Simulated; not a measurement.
# TlCrTe2 (P-3m1): Hubbard U and Hund's J by constrained RPA

Wanted: the parameters of a Hubbard-Kanamori model for TlCrTe2 (P-3m1).

Calculated with an electronic-structure code; non-magnetic LDA, then constrained RPA, plane waves, PAW.

### 1. Starting point

Symmetry: P-3m1, No. 164, trigonal system. The conventional cell has a = 4.110 Å, b = 4.110 Å, c = 7.949 Å, α = 90.00°, β = 90.00°, γ = 120.00°. Nearest to Cr lie 6 Te at 2.78 Å. Tl has 6 Te at 3.46 Å nearest. Nearest to Te lie 3 Cr at 2.78 Å and 3 Tl at 3.46 Å. Farther neighbours and most contacts between anions are not listed.

The cell and positions are those that the Materials Project relaxed with its own functionals (PBE, PBE+U or r2SCAN), kept fixed. At the settings of the band run the largest force is still 0.80 eV/Å. Spin-orbit coupling is left out unless a step names it. The default PAW set here is soft_2. Its files were made with PBE.

### 2. LDA bands and orbital weights

This step: DFT, LDA, plane waves, PAW.

File input.yaml:

```yaml
crystal:
  lattice:
    - [-2.90609076, 1.0e-08, 2.90609079]
    - [2.90609076, -2.90609079, -1.0e-08]
    - [4.58929001, 4.58928994, 4.58928994]
  atoms:
    - { symbol: Cr, position: [0.0, 0.0, 0.5] }
    - { symbol: Tl, position: [0.0, 0.0, 0.0] }
    - { symbol: Te, position: [0.66666667, 0.33333333, 0.68330262] }
    - { symbol: Te, position: [0.33333333, 0.66666667, 0.31669738] }
kpoints:
  mp_grid: { grid: [6, 6, 4] }
  band_path:
    path:
      - [[0.0, 0.0, 0.0], [0.5, 0.0, 0.0], [0.33333333, 0.33333333, 0.0], [0.0, 0.0, 0.0], [0.0, 0.0, 0.5], [0.5, 0.0, 0.5], [0.33333333, 0.33333333, 0.5], [0.0, 0.0, 0.5]]
      - [[0.5, 0.0, 0.5], [0.5, 0.0, 0.0]]
      - [[0.33333333, 0.33333333, 0.5], [0.33333333, 0.33333333, 0.0]]
    npoints: 10
hamiltonian:
  xc: lda
scf:
  occupations: { method: gaussian, width: 0.08 }
  n_extra_bands: 19
  max_iter: 150
output:
  eigenvalues: true
  forces: true
  stress: true
  fatbands: true
  write_density: true
  write_potential: true
  elf: true
  volumetric_format: npy
```

The run is started by

```bash
> dft run input.yaml --threads 4 --pin off --max-ram 9216MiB --backend cpu --events-out ev --progress --plain --runs-dir out
```

Numbers of over 12 decimals in the logs are rounded to 6 here.

What it wrote:

```text
scf.n_extra_bands = 19 over 30 filled bands (N_el = 59.0): the run solves 49 bands
Engine: dft, aarch64-unknown-linux-gnu
Pseudopotentials: kind: paw
Pseudopotential: Cr, paw, valence charge 14, recommended cutoff 420 eV (normal), Cr.paw
Pseudopotential: Tl, paw, valence charge 13, recommended cutoff 420 eV (normal), Tl.paw
Pseudopotential: Te, paw, valence charge 16, recommended cutoff 420 eV (normal), Te.paw
Functional definition: SPW92
  exchange = slater_x
  correlation = pw_c
Crystal: 4 atoms, lattice volume = 116.275 Å³
Basis set: ecut = 420 eV, 2259 PW (Γ)
Bands: 49, of which v1, the nominal top of the filled ones, is band 30 counted from 1 (29 counted from 0)
Symmetry: 12 space group operations
Space group: P-3m1 (ITA 164), of the structure as read, at distance tolerance 4.9e-5 Å
k-points: 24 of 144
Non-local potential: Cr, projectors of the file, l = 0: 3, l = 1: 2, l = 2: 3, l = 3: 1
Non-local potential: Tl, projectors of the file, l = 0: 2, l = 1: 2, l = 2: 2, l = 3: 1
Non-local potential: Te, projectors of the file, l = 0: 2, l = 1: 2, l = 2: 2, l = 3: 2
PAW form: soft (Blöchl's): semilocal exchange-correlation on the pseudo side does not see the compensation charge
PAW frozen core: Cr, regenerated for the run's functional, and the local potential with it (the file was generated under x = pbe(κ = 0.804, μ = 0.219515), c = pbe(β = 0.066725))
PAW frozen core: Tl, regenerated for the run's functional, and the local potential with it (the file was generated under x = pbe(κ = 0.804, μ = 0.219515), c = pbe(β = 0.066725))
PAW frozen core: Te, regenerated for the run's functional, and the local potential with it (the file was generated under x = pbe(κ = 0.804, μ = 0.219515), c = pbe(β = 0.066725))
PAW one-centre angular grid: Cr, 590 points (default); XC on 64 Gauss nodes
PAW one-centre angular grid: Tl, 590 points (default); XC on 64 Gauss nodes
PAW one-centre angular grid: Te, 590 points (default); XC on 64 Gauss nodes
Initial density: superposition of atomic densities (neutral atoms: chi_scale 0, normalization atom), corrected by the library's trained network
Initial wavefunctions: pseudopotential atomic-orbital guess
Functional: x = slater, c = lda
SCF iter   1: F=—  HF=-28123.120287 eV  |F-HF|=—  |Δ(HF+E_count)|=         —  Δρ=8.62e-3  dr2=1.54e-1  ethr=1.77e-3  ⟨swp⟩=6.3  Hψ=5099  notcnv=0  defer=189
preconditioner: auto → LDOS  [metal: Δε(μ)=0.030 eV  Ē_g=13.429 eV  σ=0.080 eV  W_gap=0.20  n_scr=36 (ndim 8)  ℏωp=19.2 eV  f_vac=0.028  D(μ)=10.71/eV (n_scr^D=136)  β→1.0]
SCF iter   2: F=—  HF=-28123.107220 eV  |F-HF|=—  |Δ(HF+E_count)|=   1.31e-2  Δρ=3.81e-3  dr2=1.02e-2  ethr=2.61e-4  ⟨swp⟩=2.9  Hψ=1824  notcnv=0  defer=266
SCF iter   3: F=—  HF=-28123.108168 eV  |F-HF|=—  |Δ(HF+E_count)|=   9.48e-4  Δρ=6.20e-3  dr2=3.04e-2  ethr=1.73e-5  ⟨swp⟩=2.0  Hψ=1689  notcnv=0  defer=266
SCF iter   4: F=—  HF=-28123.103642 eV  |F-HF|=—  |Δ(HF+E_count)|=   4.53e-3  Δρ=1.68e-3  dr2=2.23e-3  ethr=1.73e-5  ⟨swp⟩=2.0  Hψ=1528  notcnv=0  defer=266
SCF iter   5: F=—  HF=-28123.103139 eV  |F-HF|=—  |Δ(HF+E_count)|=   5.03e-4  Δρ=3.98e-4  dr2=2.23e-4  ethr=3.78e-6  ⟨swp⟩=2.9  Hψ=1603  notcnv=0  defer=266
SCF iter   6: F=—  HF=-28123.103115 eV  |F-HF|=—  |Δ(HF+E_count)|=   2.37e-5  Δρ=1.05e-4  dr2=1.46e-5  ethr=3.79e-7  ⟨swp⟩=2.3  Hψ=1162  notcnv=0  defer=266
SCF iter   7: F=—  HF=-28123.103112 eV  |F-HF|=—  |Δ(HF+E_count)|=   3.71e-6  Δρ=3.25e-5  dr2=1.02e-6  ethr=2.47e-8  ⟨swp⟩=2.1  Hψ=1465  notcnv=0  defer=266
SCF iter   8: F=-28123.103112 eV  HF=-28123.103112 eV  |F-HF|=4.94e-9  |Δ(HF+E_count)|=   2.91e-8  Δρ=6.30e-6  dr2=1.86e-8  ethr=1.69e-10  ⟨swp⟩=17.1  Hψ=9839  notcnv=0
SCF 1 converged in 8 iterations: F = -28123.103112 eV  dr2 = 1.86e-8
  greatest PAW one-centre occupation: 1.000 electrons in one spin orbital (limit 2), on the Cr atom at site 0 (counted from 0), in its partial waves of l = 0
NSCF: frozen V_eff on 93 k-points
SCF converged after 8 iterations
Free energy (F): -28123.103112 eV
Harris-Foulkes:  -28123.103112 eV  (|F-HF|=4.94e-9)
Internal energy: -28123.068825 eV  (E = F + TS)
E sigma→0 (E₀):  -28123.085968 eV
Entropy (-TS):   -0.034287 eV (-8.572 meV/atom)
Fermi energy:    9.024102 eV
--- Per-component energies (eV) ---
  E_band       = -800.465457
  E_kinetic    = 1034.258696
  E_local      = -5874.312254  (includes V_loc(G=0)·N_el)
  E_nonlocal   = -201.930596
  E_hartree    = 3024.146290
  E_xc         = -611.713649
  E_vxc        = -525.896776  (∫ρ·V_xc dr)
  E_paw        = -20029.575661  (= ΣΔE_a)
  E_vpaw       = -1280.878846  (= ΣTr[D̂ρ^β])
  E_aug_tail   = -0.000016  (compensation charges beyond the density's cutoff)
  E_ewald      = -5465.522521
  E_core_change = 1.580886  (= ΣΔE_core)
  E_smearing   = -0.034287  (= −TS)
  E_closure    = 0.000000  (closes the sum)
  Σ components = -28123.103112   (vs F -28123.103112, Δ=0.00e0)
--- Forces (eV/Å), atoms counted from 1 ---
  atom   1  Cr     0.00000000     0.00000000     0.00000000
  atom   2  Tl     0.00000000     0.00000000    -0.00000000
  atom   3  Te    -0.46237773    -0.46237772    -0.46237772
  atom   4  Te     0.46237773     0.46237772     0.46237772
  max |Σ_I F_I| component: 1.11e-16 eV/Å
--- Stress (GPa, compression-positive) ---
       -8.155590       0.885672       0.885672
        0.885672      -8.155590       0.885672
        0.885672       0.885672      -8.155590
  P = ⅓ Tr σ = -8.1556 GPa (-81.556 kbar)
--- Band table (eV; the first three rows and the last of 24) ---
  k-point 0: bands = [... 26 lower, 8.6732, 8.6732, 8.7509, 8.7509, 9.2083, 11.0806, 11.0806, 12.5107, ... 15 higher]
  k-point 1: bands = [... 26 lower, 8.6675, 8.6675, 8.7972, 8.7972, 9.2463, 11.0391, 11.0391, 12.3643, ... 15 higher]
  k-point 2: bands = [... 26 lower, 8.6647, 8.8417, 8.8417, 9.1064, 9.7738, 10.9963, 10.9963, 11.8263, ... 15 higher]
  k-point 23: bands = [... 26 lower, 6.9180, 7.5496, 8.7416, 8.9816, 8.9816, 10.2120, 10.2120, 10.6730, ... 15 higher]
```

It took 8.1 s on 4 threads of Arm Neoverse V1, shared host; peak memory 0.6 GiB.

Numbers from this step:

| Quantity | Value |
| --- | --- |
| pressure | -8.156 GPa |

Electronic bands along the path, in eV, zero at the Fermi level:

```
    point  band 27  band 28  band 29  band 30  band 31  band 32  band 33  band 34
        Γ    -0.35    -0.35    -0.27    -0.27     0.18     2.06     2.06     3.49
  halfway    -1.43    -1.03    -0.35     0.13     0.38     0.92     1.81     2.47
        M    -2.07    -1.66    -0.33    -0.06     0.02     1.51     1.90     1.97
  halfway    -2.52    -1.90    -0.14    -0.08     0.12     0.69     1.10     2.60
        K    -2.61    -2.61    -0.14     0.10     0.10     0.46     0.46     3.24
  halfway    -1.61    -1.05    -0.28     0.19     0.30     0.95     1.05     2.71
        Γ    -0.35    -0.35    -0.27    -0.27     0.18     2.06     2.06     3.49
  halfway    -0.36    -0.36    -0.23    -0.23     0.22     2.02     2.02     3.34
        A    -0.36    -0.18    -0.18     0.08     0.75     1.97     1.97     2.80
  halfway    -1.40    -0.98    -0.27     0.19     0.33     1.46     1.53     2.69
        L    -1.90    -1.80    -0.77    -0.06     0.00     0.59     1.37     1.48
  halfway    -2.04    -1.73    -0.51    -0.04     0.02     1.02     1.06     1.49
        H    -2.11    -1.47    -0.28    -0.04    -0.04     1.19     1.19     1.65
  halfway    -1.84    -1.14    -0.20     0.21     0.23     0.99     1.88     2.78
        A    -0.36    -0.18    -0.18     0.08     0.75     1.97     1.97     2.80
jump to L    -1.90    -1.80    -0.77    -0.06     0.00     0.59     1.37     1.48
  halfway    -1.97    -1.97    -0.45    -0.06     0.01     0.95     1.59     1.79
        M    -2.07    -1.66    -0.33    -0.06     0.02     1.51     1.90     1.97
jump to H    -2.11    -1.47    -0.28    -0.04    -0.04     1.19     1.19     1.65
  halfway    -2.34    -2.10    -0.19     0.02     0.02     0.70     0.70     2.52
        K    -2.61    -2.61    -0.14     0.10     0.10     0.46     0.46     3.24
```

Of the projections kept (Cr 3d, Te 5p), the largest for each band there; the rest of the weight can lie on other orbitals:

```
point     band 27     band 28     band 29     band 30     band 31     band 32     band 33     band 34
    Γ  Cr 3d 0.99  Cr 3d 0.99  Te 5p 0.96  Te 5p 0.96  Cr 3d 0.74  Te 5p 0.54  Te 5p 0.54  Te 5p 0.14
    M  Te 5p 0.94  Cr 3d 0.41  Cr 3d 0.87  Cr 3d 1.00  Cr 3d 0.94  Te 5p 0.27  Te 5p 0.51  Cr 3d 0.48
    K  Te 5p 0.58  Te 5p 0.58  Cr 3d 0.98  Cr 3d 0.82  Cr 3d 0.82  Cr 3d 0.63  Cr 3d 0.63  Te 5p 0.42
    Γ  Cr 3d 0.99  Cr 3d 0.99  Te 5p 0.96  Te 5p 0.96  Cr 3d 0.74  Te 5p 0.54  Te 5p 0.54  Te 5p 0.14
    A  Cr 3d 0.99  Te 5p 0.98  Te 5p 0.98  Cr 3d 0.85  Te 5p 0.82  Te 5p 0.50  Te 5p 0.50  Cr 3d 0.02
    L  Te 5p 0.97  Te 5p 0.96  Cr 3d 0.74  Cr 3d 0.99  Cr 3d 0.93  Cr 3d 0.39  Cr 3d 0.46  Cr 3d 0.40
```

Valence density in the ac plane at fractional y = 0.000, with atoms of Cr and Tl within 0.2 Å of it. It is the smooth field of the valence electrons, not physical close to the nuclei.

Values in e/Å³, 24 rows by 14 columns, each cell a mean:
```
 6  5  2  1  0  0  0  0  0  0  0  1  3  5
 3  2  1  1  0  0  0  0  0  0  0  1  2  3
 1  1  0  0  0  0  0  0  0  0  0  0  1  1
 0  0  0  0  0  0  0  0  0  0  0  0  0  0
 0  0  0  0  0  0  0  0  0  0  0  0  0  0
 0  0  0  0  0  0  0  0  0  0  0  0  0  0
 0  0  0  0  0  0  0  0  0  0  0  0  0  0
 0  0  0  0  0  0  0  0  0  0  0  0  0  0
 0  0  0  0  0  0  0  0  0  0  0  0  0  0
 2  1  0  0  0  0  0  0  0  0  0  0  1  2
10  6  2  0  0  0  0  0  0  0  0  1  3  7
20 12  3  1  0  0  0  0  0  0  0  1  6 15
14  9  2  1  0  0  0  0  0  0  0  1  4 11
 4  3  1  0  0  0  0  0  0  0  0  0  1  3
 1  0  0  0  0  0  0  0  0  0  0  0  0  1
 0  0  0  0  0  0  0  0  0  0  0  0  0  0
 0  0  0  0  0  0  0  0  0  0  0  0  0  0
 0  0  0  0  0  0  0  0  0  0  0  0  0  0
 0  0  0  0  0  0  0  0  0  0  0  0  0  0
 0  0  0  0  0  0  0  0  0  0  0  0  0  0
 1  0  0  0  0  0  0  0  0  0  0  0  0  0
 2  2  1  0  0  0  0  0  0  0  0  0  1  2
 5  4  2  1  0  0  0  0  0  0  0  1  3  4
 8  6  3  1  0  0  0  0  0  0  0  1  4  7
```
Columns run along a (4.1 Å), rows up along c (7.9 Å). Atoms in or near the plane, at fractional coordinates: Cr at (0.00, 0.50), Tl at (0.00, 0.00).

Electrostatic potential energy in the ac plane at fractional y = 0.000, with atoms of Cr and Tl within 0.2 Å of it. With pseudopotentials it is smooth inside the atoms' cores, unlike the true potential.

Values in eV, 24 rows by 14 columns, each cell a mean:
```
-35 -36 -31 -10   6  10  12  12  11   9   2 -16 -36 -36
-34 -31 -16   0   8  11  12  12  12  10   6  -4 -24 -33
-13  -8   1   7  10  11  12  12  12  11   9   6  -2 -10
  7   7   9  10  11  12  12  12  12  12  11  10   8   7
 11  11  11  12  11  11  10  10  11  11  12  12  11  11
 12  12  12  12  11  10   8   8   9  10  11  12  12  12
 12  12  12  12  10   8   6   5   7   9  11  12  12  12
 10  11  11  11  10   8   5   4   6   8  10  11  11  11
  4   6   8  10  10   8   7   6   7   9  10   9   7   5
-19 -15  -2   6   9  10   9   9  10  10   9   5  -7 -16
-31 -29 -16   0   9  11  11  11  11  10   7  -4 -23 -30
-32 -33 -24  -5   8  11  12  12  12  10   5 -10 -29 -32
-32 -32 -21  -3   8  11  12  12  11  10   6  -7 -27 -32
-26 -22  -8   4   9  10  10  10  10  10   8   2 -14 -23
 -5  -1   5   8  10   9   8   8   8   9   9   8   3  -3
  9   9  10  11  10   8   6   5   6   8  10  11  10   9
 12  12  12  11  10   8   5   4   6   8  11  12  12  12
 12  12  12  12  10   9   7   7   8   9  11  12  12  12
 12  12  12  12  11  11  10   9  10  11  12  12  12  12
  9   9  10  11  11  11  11  11  11  11  11  11  10   9
 -1   2   6   9  11  12  12  12  12  11  10   8   4   1
-30 -25  -9   3   9  11  12  12  12  11   7   1 -16 -27
-36 -36 -26  -6   7  10  12  12  11  10   4 -11 -33 -36
-33 -36 -33 -13   6  10  12  12  11   9   1 -19 -37 -35
```
Columns run along a (4.1 Å; values clipped at the 3rd and 97th percentile), rows up along c (7.9 Å). Atoms in or near the plane, at fractional coordinates: Cr at (0.00, 0.50), Tl at (0.00, 0.00).

(Part 1 of 2 ends here.)

[Paths, hosts, dates, memory and timing lines, banners, echoed tables and standing remarks are left out of the program output.]

[Logs are printed without paths, hosts, clocks, repeated set-up lines and the standing remarks that a program may print on its own settings, such as how far it seeks lower states.]

[Runs of the session that timed out or met a known fault of the program may be left out.]

[Hosts, paths, dates, database ids (printed as entryN), source tags and the programs' standing remarks are cut or masked in the printed files.]
